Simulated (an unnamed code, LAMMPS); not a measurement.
# A ladder of settings on glassy 85GeO2-15Li2O (mol %) (78 atoms), part 2 of 2

One fixed geometry of glassy 85GeO2-15Li2O (mol %) (78 atoms) is solved on a ladder of settings. A setting counts as converged where the r.m.s. difference of forces stays under 1 % of the r.m.s. force.

unnamed code; Kohn-Sham DFT, PBE, PAW (set soft_2), plane waves.

The cell: 22 Ge, 8 Li and 48 O. The quench rate of 10 K/ps is many orders above laboratory rates. The network of bonds at the start is that of the classical potential that made the cell. Sampling is at Γ alone, for a cell whose shortest periodic width is 10 Å.

So far. Step 6 (Support functions medium): Forces differ from the reference by 4.3 meV/Å r.m.s., 0.36 % of their size, within a tolerance of 1 %; the energy by -7.3 meV/atom and the pressure by -0.098 GPa. It took 4.9 min and 15 cycles; the reference's time can't be set against it, since the two runs asked for unlike analyses. Step 7 (Functional r2SCAN (500 eV)): Forces differ from the reference by 164 meV/Å r.m.s., 14 % of their size; the pressure by -5.5 GPa and the gap by +0.56 eV.

**9. The reference in detail (continued)**

Electrostatic potential energy in the ac plane at fractional y = 0.292, with atoms of Ge and Li and O within 0.2 Å of it. With pseudopotentials it is smooth inside the atoms' cores, unlike the true potential.

Ten even steps from '_' (-36 eV) to '@' (10 eV), each cell a mean:
```
==..____--##%%@@@@@@@@@@@@@@%%%%%%@@@@@@@@@@@@@@@@@@@@%%##
++==--==**%%@@@@@@@@@@@@@@%%######%%%%%%%%%%%%####%%**--::
==%%%%%%%%@@@@@@@@@@@@**++**##**##%%++..::**++====**::____
**@@@@@@@@@@@@@@@@@@++____..##%%%%%%==____==--::::++==..::
@@@@@@@@@@@@@@%%%%##==____::%%@@@@@@%%++++**++----**%%%%%%
@@@@@@@@@@@@%%**----====++##@@@@@@@@@@@@@@%%##**##%%@@@@@@
@@@@@@@@@@@@##--____..==%%@@@@@@@@@@@@@@@@@@@@@@@@@@@@@@@@
@@@@@@@@@@@@**::____..==%%@@@@@@@@@@@@@@@@@@@@@@@@@@@@@@@@
@@@@@@@@@@@@%%++::::--**%%@@@@@@@@@@@@@@@@@@@@@@@@@@@@@@@@
##%%@@@@@@@@%%%%##**##++++##@@@@@@@@@@@@@@@@@@@@@@@@@@%%%%
--**%%@@@@@@@@@@@@@@%%++==**######%%@@@@@@@@@@@@@@@@%%##==
..==%%@@@@@@@@@@@@@@@@%%##**==----**##@@@@@@@@@@@@@@%%**::
++**%%@@%%%%@@@@@@@@@@@@%%++::....==##@@@@@@@@@@@@@@@@%%++
%%%%@@@@%%%%@@@@@@@@@@@@%%**::..::++%%@@@@@@@@@@@@####%%%%
@@@@%%@@@@@@@@@@@@@@@@@@%%**==++++##%%@@@@@@@@@@++....++@@
%%##**##@@@@@@@@@@@@@@%%==____++%%@@@@@@@@@@@@@@==____==@@
##==::++%%@@@@@@@@@@%%##::____++@@@@@@@@@@@@%%**++--++%%@@
##==--++%%@@@@@@@@%%##**++::==%%@@@@@@@@@@##==::..--**%%@@
%%%%##%%@@@@%%####**====++##@@@@@@@@@@@@@@**::____..==##%%
%%@@@@@@@@##::__::++----++##@@@@@@@@@@@@@@##--..__..==**++
==%%%%@@@@**..__..******##%%@@@@@@@@@@@@@@%%**====++**::..
++******%%%%**==##%%%%%%%%@@@@@@@@@@@@@@@@@@%%%%%%%%%%++--
++::..::==%%@@@@@@@@@@@@@@@@@@@@@@@@@@@@@@@@@@@@@@@@@@@@##
--______::**%%@@@@@@@@@@@@@@@@@@@@@@@@@@@@@@@@@@@@@@@@@@%%
```
Columns run along a (10.4 Å; values clipped at the 3rd and 97th percentile), rows up along c (10.4 Å). Atoms in or near the plane, at fractional coordinates: Ge at (0.31, 0.69), Ge at (0.08, 0.00), Ge at (0.83, 0.21), Li at (0.00, 0.51), O at (0.95, 0.88), O at (0.41, 0.83), O at (0.24, 0.15), O at (0.47, 0.31), O at (0.89, 0.36).

Mean Löwdin charges: Ge +1.62, Li +0.80, O -0.80 e (they miss 0.55 % of the electrons, so they add up to more than the cell's charge). The largest share in the top eV of filled states is O p (98 % of the projected weight), and in the lowest eV of empty states Ge s (48 % of the projected weight).

**10. Local order**

These statistics describe the geometry on which the runs were made.

Density 3.61 g/cm³, 14.27 Å³ an atom.

g(r), total and by pair (bins of 0.2 Å):

```csv
r (Å),total,O-O,O-Ge,O-Li,Ge-Ge,Ge-Li,Li-Li
1.60,1.15,0.00,3.30,0.00,0.00,0.00,0.00
1.80,3.31,0.00,9.08,1.31,0.00,0.00,0.00
2.00,0.56,0.00,0.00,4.46,0.00,0.00,0.00
2.20,0.15,0.00,0.08,0.98,0.00,0.00,0.00
2.40,0.20,0.00,0.00,0.81,0.00,0.00,9.62
2.60,0.66,1.51,0.07,0.00,0.00,0.36,3.94
2.80,1.70,3.97,0.10,0.58,0.00,1.24,1.68
3.00,0.77,1.65,0.05,0.39,0.00,1.13,1.47
3.20,0.95,0.80,0.40,1.02,2.64,2.99,0.00
3.40,1.16,1.01,0.64,0.91,3.95,2.22,0.00
3.60,0.76,0.65,0.78,0.99,0.42,1.17,1.08
3.80,0.94,0.85,1.19,0.95,0.51,0.72,0.00
4.00,0.95,0.40,1.54,1.28,0.80,0.63,0.00
4.20,1.14,0.63,1.81,1.23,1.04,0.14,2.31
4.40,1.29,0.68,2.29,1.25,0.85,0.26,0.00
4.60,1.20,0.83,1.54,1.52,0.62,1.41,2.66
4.80,0.94,0.95,0.60,1.21,1.59,1.31,1.79
5.00,0.94,1.43,0.57,0.74,0.81,0.71,0.00
```

Bonds by pair of elements; cutoffs follow the first minimum of g(r), held within bounds set by covalent radii, and pairs that aren't listed don't count as bonded:

```csv
pair A-B,cutoff (Å),bonds,mean length (Å),spread (Å),shortest (Å),B about A,A about B
O-Ge,2.08,88,1.73,0.041,1.63,1.83,4
O-Li,2.58,27,2.05,0.171,1.87,0.562,3.38
```

How many atoms have how many bonded neighbours:

| element | mean | 2 | 3 | 4 | 5 |
| --- | --- | --- | --- | --- | --- |
| Ge | 4 | 0 | 0 | 22 | 0 |
| Li | 3.38 | 1 | 4 | 2 | 1 |
| O | 2.40 | 31 | 15 | 2 | 0 |

Oxygen atoms by the number of network formers (Si, P, Ge, B, Al, As, Ga) bound to them:

| network formers bound to O | O atoms | per cent |
| --- | --- | --- |
| 0 | 0 | 0 |
| 1 | 8 | 16.7 |
| 2 | 40 | 83.3 |

Network units: each former by its oxygen neighbours and how many of them bridge to another former:

```
former  O neighbours  bridging O  atoms
    Ge             4           2      2
    Ge             4           3      4
    Ge             4           4     16
```

Rings of the network by King's shortest-path rule, up to 12 atoms, one path for each pair of neighbours; H, halogens, alkali and alkaline-earth atoms are left out, and the last column divides by all other atoms, bonded or not:

```
ring size (atoms)  rings  per network atom
                8      2             0.029
               10      4             0.057
               12      6             0.086
```

For some of the pairs, g(r) has its first main peak near 2.8 Å (O-O), 1.7 Å (O-Ge), 1.9 Å (O-Li) and 3.3 Å (Ge-Ge). By these cutoffs all Ge atoms have 4, 50 % of Li atoms have 3 and 65 % of O atoms have 2 bonded neighbours. 83 % of the oxygens bridge two formers (Ge) and 17 % are non-bridging. The commonest Ge unit has 4 oxygens, 4 of them shared with other formers (16 of 22 atoms). Rings of 12 atoms are the most common (50 % of those counted); sizes run from 8 to 12, where the search stops.

Local excerpt of 12 atoms (numbers count through the whole input) about Li28, which has 2 bonded neighbours where the commonest count for Li is 3; x, y, z are measured from there.

```csv
atom,x,y,z,distance (Å),bonds,Löwdin charge (e),Fx,Fy,Fz (eV/Å)
Li28,0.00,0.00,0.00,0.00,2,0.82,-0.56,0.52,-0.46
O76,1.61,0.70,-0.81,1.93,4,-1.03,-1.24,-2.86,0.83
O63,-1.15,-0.04,-1.58,1.96,3,-0.94,0.67,0.00,1.51
Li24,2.05,-1.09,-0.55,2.39,3,0.79,0.54,-0.18,-0.17
Li26,0.76,-0.41,-2.33,2.49,5,0.77,-0.06,0.24,-0.16
O73,-1.75,-1.29,1.71,2.76,2,-0.78,1.19,0.69,-0.63
O54,2.02,1.04,2.18,3.15,3,-0.95,-0.96,1.15,0.20
O60,1.24,-2.34,-1.76,3.18,4,-1.01,1.30,1.94,0.16
O55,-1.45,-2.76,-0.77,3.21,2,-0.77,0.15,-0.08,-0.27
Ge14,-2.52,-2.11,0.37,3.31,4,1.63,-0.45,0.58,-0.28
O70,2.66,-1.60,1.21,3.33,3,-0.81,-1.37,0.04,-1.25
Ge21,2.08,2.24,-1.35,3.34,4,1.53,2.47,-0.03,1.53
```

The column of bonds counts only the pairs O-Ge within 2.08 Å, O-Li within 2.58 Å; other neighbours, such as metal atoms beside each other in a compound, aren't counted, and periodic images can show an atom twice.

**11. Summary of results**

* free energy per atom: -1581.5515 eV/atom
* pressure: 6.845 GPa
* r.m.s. force component: 1.172 eV/Å
* gap (highest filled to lowest empty level): 1.444 eV
* wall time of the 5 DFT runs: 8 min

No finished run tests a higher cutoff or a denser k-mesh on its own, so convergence there is open. Of the numerical variants, support functions medium (0.36 %) stays within 1 % of the reference; cutoff 200 eV (24 %) lies over 1 %. Among the changes of functional, dispersion, potentials or spin set against this reference, functional r2SCAN (500 eV) moves the forces most, by 164 meV/Å r.m.s. (14 %). At 78 atoms the run with support functions medium takes roughly 7.4 times the time of plane waves (whose run also made extra analyses, so the like-for-like ratio is larger), in 15 SCF cycles against 9. In energy the support functions at preset levels lie below plane waves at 420 eV. Their grid holds more waves than that cutoff, so part of the difference is likely the reference's own basis error.

Between filled and empty levels lie 1.44 eV (at Γ alone); a semilocal functional tends to put such gaps too low. In a disordered cell it changes from sample to sample, and tail or defect levels can set it. Counting bonds as in the table, all Ge atoms have 4, 50 % of Li atoms have 3 and 65 % of O atoms have 2 bonded neighbours. 83 % of the oxygens bridge two formers (Ge) and 17 % are non-bridging.

What to keep in mind: The force components of 1.2 eV/Å r.m.s. come partly from thermal motion and partly from the difference between the classical potential and DFT. The pressure of 6.8 GPa is that of one thermal frame, in which the classical model's bond lengths enter as well as the volume, without the kinetic term.

Wall times in the study that this comes from, which may hold more runs than are used here (Li4Ge11O24, 78 atoms), on shared hosts:

| program | run | level | k-mesh | cutoff | hardware | wall time |
| --- | --- | --- | --- | --- | --- | --- |
| unnamed code | SCF and DOS | PBE | 1×1×1 | 420 eV | 4 threads of Arm Neoverse N1 | 40 s |
| unnamed code | SCF and DOS | PBEsol | 1×1×1 | 420 eV | 4 threads of Arm Neoverse N1 | 38 s |
| unnamed code | SCF and DOS (altered settings) | PBE | 1×1×1 | 200 eV | 4 threads of Arm Neoverse N1 | 19 s |
| unnamed code | SCF and DOS | PBE, medium-accuracy support functions | 1×1×1 | 464 eV | 4 threads of Arm Neoverse N1 | 4.9 min |
| unnamed code | SCF and DOS | r2SCAN | 1×1×1 | 500 eV | 4 threads of Arm Neoverse N1 | 91 s |

[Logs are printed without paths, hosts, clocks, repeated set-up lines and the standing remarks that a program may print on its own settings, such as how far it seeks lower states.]

[Hosts, paths, dates, database ids (printed as entryN), source tags and the programs' standing remarks are cut or masked in the printed files.]
